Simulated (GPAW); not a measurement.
## Y2NOS MXene monolayer: dipole along the normal against field, fitted and tested on a withheld row

System: Y2NOS MXene monolayer, 1 S, 2 Y, 1 N and 1 O in the cell. Cell as run: a = 3.490, b = 3.490, c = 23.604 Å, angles 90.0, 90.0, 120.0°, 5 atoms. From the study “Y2NOS MXene monolayer in an electric field”.

Method: GPAW, PAW setups; layer in a repeated cell with vacuum, relaxation of atoms and in-plane cell; induced dipole against applied field (GPAW 26.7.0). Settings shared by all rows: cutoff 500 eV. The relaxation of atoms and cell ran in a fully periodic cell without the dipole layer, so the atoms of this polar layer felt a small spurious field. The cell holds an odd number of electrons, so without spin polarisation it must come out metallic and without a moment, whatever its true state. The layer's cell and atoms come from the relaxation; spin-orbit coupling and temperature are left out.

Computed values, one withheld:

```csv
field (V/Å),dipole along the normal (e·Å)
-0.2,-0.0091
-0.1,0.0304
-0.05,0.0501
0,0.0696
0.05,0.0896
0.1,?
0.2,0.1489
0.3,0.1885
```

Q: Choose a law, fit it, and give the withheld dipole along the normal (field = 0.1 V/Å).

**Law.** In a weak field the induced dipole is proportional to the field, so the points should lie on a straight line whose intercept is the permanent dipole. In symbols, p = c0 + c1 F, with dipole along the normal in e·Å.

**Fit.** Least squares on 7 rows: the means are 0.0285714 for F and 0.0811429 for the value; the sums about the means are Sxx = 0.179286 and Sxy = 0.0708564. So c1 = Sxy/Sxx = 0.395215 and c0 = 0.0811429 − c1 × 0.0285714 = 0.069851.

```csv
field (V/Å),computed,fit,computed − fit
-0.2,-0.0091,-0.00919,0.00009
-0.1,0.0304,0.03033,0.00007
-0.05,0.0501,0.05009,0.00001
0,0.0696,0.06985,-0.00025
0.05,0.0896,0.08961,-0.00001
0.2,0.1489,0.14889,0.00001
0.3,0.1885,0.18842,0.00008
```

The slope, 0.395 e Å²/V, is the response of the cell; times 14.40 eV Å it is a polarisability volume α of 5.69 Å³. Over the cell's area of 10.55 Å², 4πα/A = 6.78 Å, which in a slab model is d (1 − 1/ε).

**Prediction.** At field = 0.1 V/Å the law predicts 0.10937 e·Å. The computed value is 0.1094 e·Å, within one unit of its last digit of the prediction. The row lies between fitted rows, so this is an interpolation. The miss is of the size of the rounding of the printed values.

Measured cost of this study's runs, whether or not they are used above (GPAW, whole script, PBE, Y2SNO, 5 atoms, k-mesh 9×9, cutoff 500 eV): 8 runs, 69 s to 3.5 min each, on 1 thread of Arm Neoverse V1, shared host.

[Logs are printed without paths, hosts, clocks, repeated set-up lines and the standing remarks that a program may print on its own settings, such as how far it seeks lower states.]

[Hosts, paths, dates, database ids (printed as entryN), source tags and the programs' standing remarks are cut or masked in the printed files.]
